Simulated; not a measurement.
# Static equation of state of random alloy of the zinc-blende GaP-GaAs line, x = 0.25 (64 atoms)

The cell holds 64 atoms: 32 Ga, 24 P and 8 As. Its edges and angles: a = 11.003 Å, b = 11.003 Å, c = 11.003 Å, α = 90.0°, β = 90.0°, γ = 90.0°. It derives from GaP (zinc-blende GaP-GaAs) and GaAs, repeated 2×2×2. The starting structure: Zinc-blende GaP-GaAs: 64 atoms, 8 of 32 P sites given to As at random, cell and internal coordinates interpolated linearly between the end members (Vegard's rule); not relaxed, displaced by a Gaussian of 0.02 Å. Lattice constants are starting values near those of PBE.

Calculated with an electronic-structure code: Kohn-Sham DFT, PBEsol, PAW (set soft_2), plane waves; cutoff 420 eV, Γ point, fixed occupations. Cell and atoms were relaxed first, to V0 = 20.815 Å³ an atom at a residual P0 = 0.001 GPa. The cell was then scaled evenly, and the atoms were relaxed at each volume.

```
volume (Å³/atom)  pressure (GPa)
          18.733           10.93
          19.566               ?
          20.190           2.683
          21.439          -2.277
          22.064          -4.205
```

**Question.** Fit the third-order Birch–Murnaghan equation to the rows given and interpolate to the withheld row.

**Working.**

Take the Eulerian strain f = ½[(V0/V)^(2/3) − 1] and the normalised pressure F = (P − P0) / [3f(1 + 2f)^(5/2)]. The third-order Birch–Murnaghan equation is then the line F = B0 + (3/2)B0(B′ − 4) f, so u = f and v = F.

| u = f | v = F (GPa) |
| --- | --- |
| 0.0363831 | 84.0246 |
| 0.0102568 | 82.8496 |
| -0.00975656 | 81.7549 |
| -0.0190506 | 81.1098 |

With n = 4: mean u = 0.00445819, mean v = 82.4347, Σ(u − ū)² = 0.0018075, Σ(u − ū)(v − v̄) = 0.093972. Slope b = 0.093972 / 0.0018075 = 51.989; intercept a = v̄ − b ū = 82.203.

So B0 = a = 82.2 GPa and B′ = 4 + 2b/(3a) = 4.42. At the withheld volume f = 0.02106, F = a + b f = 83.30 GPa, and P = P0 + 3f(1 + 2f)^(5/2) F.

Prediction at 19.566: 5.835 GPa. The run gave 5.839 GPa, so the fit is low by 0.0042 GPa (0.072 % of the value).

B′ = 4.4 lies in the range of 3 to 6 that is common for dense crystals. Among the rows given, the largest miss of the fit is at 18.733, by 0.0091 GPa (0.060 % of the range of the table).

Limits: Static cells at zero temperature; the cell shape is held. The program notes that the SCF threshold of these relaxations is loose for the stress. Only the Γ point is sampled, in a cell whose shortest periodic width is 11 Å.

Measured cost of this study's runs, whether or not they are used above (PBEsol, Ga4AsP3, 64 atoms, k-mesh 1×1×1, cutoff 420 eV), all on 4 threads of Arm Neoverse V2, shared host:

| run | runs | wall time |
| --- | --- | --- |
| SCF and DOS | 1 | 25 s |
| relaxation of atoms | 5 | 29 to 30 s each |

[Logs are printed without paths, hosts, clocks, repeated set-up lines and the standing remarks that a program may print on its own settings, such as how far it seeks lower states.]

[Hosts, paths, dates, database ids (printed as entryN), source tags and the programs' standing remarks are cut or masked in the printed files.]
